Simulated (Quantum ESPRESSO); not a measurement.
# ZnCd3Te4 (ordered alloy, x = 0.25, cubic ordering, run in its primitive cell, cell built by hand): band edges, effective masses and transport, part 4 of 7

How do electrons and holes move in ZnCd3Te4 (ordered alloy, x = 0.25, cubic ordering, run in its primitive cell, cell built by hand)? Find the band edges, their curvature and the transport coefficients against doping.

Quantum ESPRESSO 7.5; DFT PBEsol, scalar-relativistic, plane waves, GBRV ultrasoft pseudopotentials.

So far, gap on the ground-state mesh (eV): step 2 (a first look on a coarse mesh) 0.718; step 3 (relaxing cell and atoms, occupations fixed, SCF threshold …) 0.738. The relaxed cell has a = 6.392 Å (conventional setting).

The structure was built from a prototype and need not be the compound's stable phase.

## (5) Bands over the whole zone

Transport needs the bands over the whole zone. They are solved at fixed density on 8×8×8 points, with empty bands.

File nscf.in:

```
&CONTROL
  verbosity = 'high'
  calculation = 'nscf'
  prefix      = 'x'
  outdir      = './tmp'
  pseudo_dir  = './pseudo'
/
&SYSTEM
  nbnd = 54
  ibrav       = 0
  nat         = 8
  ntyp        = 3
  ecutwfc     = 45.0
  ecutrho     = 270.0
  occupations = 'fixed'
/
&ELECTRONS
  diago_full_acc = .true.
  diago_thr_init = 1.0d-9
  conv_thr         = 1.0d-12
  mixing_beta      = 0.7
  electron_maxstep = 100
/
ATOMIC_SPECIES
 Zn     65.3800  Zn.upf
 Cd    112.4140  Cd.upf
 Te    127.6000  Te.upf
CELL_PARAMETERS angstrom
     6.391720715    0.000000000    0.000000000
     0.000000000    6.391720715    0.000000000
     0.000000000    0.000000000    6.391720715
ATOMIC_POSITIONS crystal
 Zn     0.000000000   0.000000000   0.000000000
 Cd     0.000000000   0.500000000   0.500000000
 Cd     0.500000000   0.000000000   0.500000000
 Cd     0.500000000   0.500000000   0.000000000
 Te     0.239550093   0.239550093   0.239550093
 Te     0.239550093   0.760449907   0.760449907
 Te     0.760449907   0.239550093   0.760449907
 Te     0.760449907   0.760449907   0.239550093
K_POINTS automatic
 8 8 8 0 0 0
```

Run with:

```
OMP_NUM_THREADS=1 mpirun -n 4 pw.x -nk 4 -in nscf.in > nscf.out
```

The program printed:

```text
[banner, memory and clock lines left out]
Program PWSCF v.7.5

     Atomic positions and unit cell read from directory:
     ./tmp/x.save/

     Message from routine setup:
     using ibrav=0 with symmetry is DISCOURAGED, use correct ibrav instead

     G-vector sticks info

     bravais-lattice index     =            0
     lattice parameter (alat)  =      12.0786  a.u.
     unit-cell volume          =    1762.1788 (a.u.)^3
     number of atoms/cell      =            8
     number of atomic types    =            3
     number of electrons       =        80.00
     number of Kohn-Sham states=           54
     kinetic-energy cutoff     =      45.0000  Ry
     charge density cutoff     =     270.0000  Ry
     Exchange-correlation= SLA  PW   PSX  PSC
                           (   1   4  10   8   0   0   0)

     celldm(1)=  12.078602  celldm(2)=   0.000000  celldm(3)=   0.000000
     celldm(4)=   0.000000  celldm(5)=   0.000000  celldm(6)=   0.000000

     crystal axes: (cart. coord. in units of alat)
               a(1) = (   1.000000   0.000000   0.000000 )
               a(2) = (   0.000000   1.000000   0.000000 )
               a(3) = (   0.000000   0.000000   1.000000 )

     reciprocal axes: (cart. coord. in units 2 pi/alat)
               b(1) = (  1.000000  0.000000  0.000000 )
               b(2) = (  0.000000  1.000000  0.000000 )
               b(3) = (  0.000000  0.000000  1.000000 )

     PseudoPot. # 1 for Zn read from file:
     ./pseudo/Zn.upf
     Pseudo is Ultrasoft, Zval = 20.0
     Using radial grid of  943 points,  6 beta functions with:
                l(1) =   0
                l(2) =   0
                l(3) =   1
                l(4) =   1
                l(5) =   2
                l(6) =   2
     Q(r) pseudized with  8 coefficients,  rinner =    1.100   1.100   1.100
                                                       1.100   1.100

     PseudoPot. # 2 for Cd read from file:
     ./pseudo/Cd.upf
     Pseudo is Ultrasoft + core correction, Zval = 12.0
     Using radial grid of  889 points,  6 beta functions with:
                l(1) =   0
                l(2) =   0
                l(3) =   1
                l(4) =   1
                l(5) =   2
                l(6) =   2
     Q(r) pseudized with  6 coefficients,  rinner =    1.000   1.000   1.000
                                                       1.000   1.000

     PseudoPot. # 3 for Te read from file:
     ./pseudo/Te.upf
     Pseudo is Ultrasoft + core correction, Zval =  6.0
     Using radial grid of  891 points,  5 beta functions with:
                l(1) =   0
                l(2) =   0
                l(3) =   1
                l(4) =   1
                l(5) =   2
     Q(r) pseudized with  6 coefficients,  rinner =    1.800   1.800   1.800
                                                       1.800   1.800

     atomic species   valence    mass     pseudopotential
     Zn               20.00    65.38000     Zn( 1.00)
     Cd               12.00   112.41400     Cd( 1.00)
     Te                6.00   127.60000     Te( 1.00)

     24 Sym. Ops. (no inversion) found

   Cartesian axes

     site n.     atom                  positions (alat units)
         1        Zn     tau(   1) = (   0.0000000   0.0000000   0.0000000  )
         2        Cd     tau(   2) = (   0.0000000   0.5000000   0.5000000  )
         3        Cd     tau(   3) = (   0.5000000   0.0000000   0.5000000  )
         4        Cd     tau(   4) = (   0.5000000   0.5000000   0.0000000  )
         5        Te     tau(   5) = (   0.2395501   0.2395501   0.2395501  )
         6        Te     tau(   6) = (   0.2395501   0.7604499   0.7604499  )
         7        Te     tau(   7) = (   0.7604499   0.2395501   0.7604499  )
         8        Te     tau(   8) = (   0.7604499   0.7604499   0.2395501  )

   Crystallographic axes

     site n.     atom                  positions (cryst. coord.)
         1        Zn     tau(   1) = (  0.0000000  0.0000000  0.0000000  )
         2        Cd     tau(   2) = (  0.0000000  0.5000000  0.5000000  )
         3        Cd     tau(   3) = (  0.5000000  0.0000000  0.5000000  )
         4        Cd     tau(   4) = (  0.5000000  0.5000000  0.0000000  )
         5        Te     tau(   5) = (  0.2395501  0.2395501  0.2395501  )
         6        Te     tau(   6) = (  0.2395501  0.7604499  0.7604499  )
         7        Te     tau(   7) = (  0.7604499  0.2395501  0.7604499  )
         8        Te     tau(   8) = (  0.7604499  0.7604499  0.2395501  )

     number of k points=    35
                       cart. coord. in units 2pi/alat
        k(    1) = (   0.0000000   0.0000000   0.0000000), wk =   0.0039062
        k(    2) = (   0.0000000   0.0000000   0.1250000), wk =   0.0234375
        k(    3) = (   0.0000000   0.0000000   0.2500000), wk =   0.0234375
        k(    4) = (   0.0000000   0.0000000   0.3750000), wk =   0.0234375
        k(    5) = (   0.0000000   0.0000000  -0.5000000), wk =   0.0117188
        k(    6) = (   0.0000000   0.1250000   0.1250000), wk =   0.0468750
        [...]

                       cryst. coord.
        k(    1) = (   0.0000000   0.0000000   0.0000000), wk =   0.0039062
        k(    2) = (   0.0000000   0.0000000   0.1250000), wk =   0.0234375
        k(    3) = (   0.0000000   0.0000000   0.2500000), wk =   0.0234375
        k(    4) = (   0.0000000   0.0000000   0.3750000), wk =   0.0234375
        k(    5) = (   0.0000000   0.0000000  -0.5000000), wk =   0.0117188
        k(    6) = (   0.0000000   0.1250000   0.1250000), wk =   0.0468750
        [...]

     Dense  grid:   131995 G-vectors     FFT dimensions: (  64,  64,  64)

     Smooth grid:    71999 G-vectors     FFT dimensions: (  54,  54,  54)

     Dynamical RAM for                 wfc:       7.40 MB

     Dynamical RAM for     wfc (w. buffer):       7.40 MB

     Dynamical RAM for           str. fact:       6.04 MB

     Dynamical RAM for           local pot:       0.00 MB

     Dynamical RAM for          nlocal pot:      17.00 MB

     Dynamical RAM for                qrad:       3.96 MB

     Dynamical RAM for          rho,v,vnew:      12.04 MB

     Dynamical RAM for           G-vectors:       8.10 MB

     Dynamical RAM for          h,s,v(r/c):       0.53 MB

     Dynamical RAM for          <psi|beta>:       0.10 MB

     Dynamical RAM for                 psi:      14.80 MB

     Dynamical RAM for                hpsi:      14.80 MB

     Dynamical RAM for                spsi:      14.80 MB

     Dynamical RAM for      wfcinit/wfcrot:      14.87 MB

     Dynamical RAM for           addusdens:      97.18 MB

     The potential is recalculated from file :
     ./tmp/x.save/charge-density

     negative rho (up, down):  6.214E-02 0.000E+00
     Starting wfcs are   56 randomized atomic wfcs

     Band Structure Calculation
     Davidson diagonalization with overlap

     Computing kpt #:     1  of     9 on this pool

     Computing kpt #:     2  of     9 on this pool

     Computing kpt #:     3  of     9 on this pool

     Computing kpt #:     4  of     9 on this pool

     Computing kpt #:     5  of     9 on this pool

     Computing kpt #:     6  of     9 on this pool

     Computing kpt #:     7  of     9 on this pool

     Computing kpt #:     8  of     9 on this pool

     Computing kpt #:     9  of     9 on this pool

     ethr =  1.00E-09,  avg # of iterations = 61.6

     End of band structure calculation

          k = 0.0000 0.0000 0.0000 (  9045 PWs)   bands (ev):

  -120.1312 -74.4559 -74.4559 -74.4559  -6.1637  -5.4636  -5.4636  -5.4636
    -2.9865  -2.9865  -2.9865  -2.8741  -2.8486  -2.8486  -2.8486  -2.8404
    -2.8404  -2.7560  -2.7560  -2.7224  -2.4931  -2.4931  -2.4931  -1.4205
    -1.4205  -1.3939  -1.3939  -1.3939   0.3520   0.8622   0.8622   3.1894
     3.1894   3.1894   3.3112   3.3112   3.3112   5.1939   5.1939   5.1939
     5.9323   7.5470   7.5470   7.6479   7.6479   7.6479   7.9103   9.6905
     9.6905   9.6905  12.6645  14.0844  14.1285  14.1285

          k = 0.0000 0.0000 0.1250 (  8970 PWs)   bands (ev):

  -120.1312 -74.4558 -74.4558 -74.4558  -6.1396  -5.4894  -5.4639  -5.4639
    -2.9837  -2.9837  -2.9830  -2.8673  -2.8564  -2.8564  -2.8559  -2.8408
    -2.8289  -2.7598  -2.7560  -2.7251  -2.5277  -2.4861  -2.4861  -1.4285
    -1.4196  -1.4049  -1.3906  -1.3906   0.4080   0.8835   0.9619   3.1211
     3.1515   3.1515   3.2144   3.3403   3.3403   4.6569   5.0907   5.0907
     6.4814   7.5731   7.7279   7.7543   7.8370   7.8370   8.0928   9.4924
     9.8582   9.8582  12.9547  13.5232  13.6664  13.7282

          k = 0.0000 0.0000 0.2500 (  8954 PWs)   bands (ev):

  -120.1312 -74.4558 -74.4558 -74.4558  -6.0711  -5.5621  -5.4645  -5.4645
    -2.9752  -2.9752  -2.9699  -2.8763  -2.8763  -2.8625  -2.8513  -2.8427
    -2.8108  -2.7700  -2.7564  -2.7328  -2.6106  -2.4700  -2.4700  -1.4587
    -1.4175  -1.4107  -1.3823  -1.3823   0.5019   0.9398   1.2834   2.9629
[...]
10.3094  10.3094  12.6391  12.6945  12.6945  12.7587

          k = 0.0000 0.0000 0.3750 (  8978 PWs)   bands (ev):

[...]
2.7995   2.8968   2.8968   3.1721   3.7296   3.7296   4.4666   4.4666
     7.7377   7.9112   8.3052   8.6477   8.9969   9.1416   9.1416   9.1617
    10.9420  10.9420  11.5191  11.5191  11.8322  11.8693

     [... levels at further points cut ...]
          k =-0.5000-0.5000-0.5000 (  9008 PWs)   bands (ev):

  -120.1312 -74.4558 -74.4558 -74.4558  -5.7353  -5.5991  -5.5991  -5.5991
    -2.9567  -2.9567  -2.9567  -2.9566  -2.9566  -2.8113  -2.8113  -2.8113
    -2.7497  -2.7497  -2.7497  -2.6123  -2.6123  -2.6123  -2.4259  -1.4087
    -1.4087  -1.4087  -1.4026  -1.4026   0.3968   0.6245   0.6245   0.6245
     4.2397   4.2397   4.2397   4.4422   4.4422   4.4422   4.5470   4.5470
     6.7461   6.9279   6.9279   6.9279  10.1206  10.1206  10.2008  10.2008
    10.2008  10.4692  10.4692  10.4692  12.2889  12.2889

     highest occupied, lowest unoccupied level (ev):     5.1939    5.9323

     XML data file, pseudopotentials, collected wavefunctions
```

It took 2.3 min on 4 MPI ranks of Arm Neoverse V1, shared host; peak memory 0.17 GiB.

Numbers from this step:

```
gap on the band mesh : 0.7383 eV
```

[end of part 4 of 7]

[Launcher and loader lines and one remark on files are left out of these logs.]

[Logs are printed without paths, hosts, clocks, repeated set-up lines and the standing remarks that a program may print on its own settings, such as how far it seeks lower states.]

[Hosts, paths, dates, database ids (printed as entryN), source tags and the programs' standing remarks are cut or masked in the printed files.]
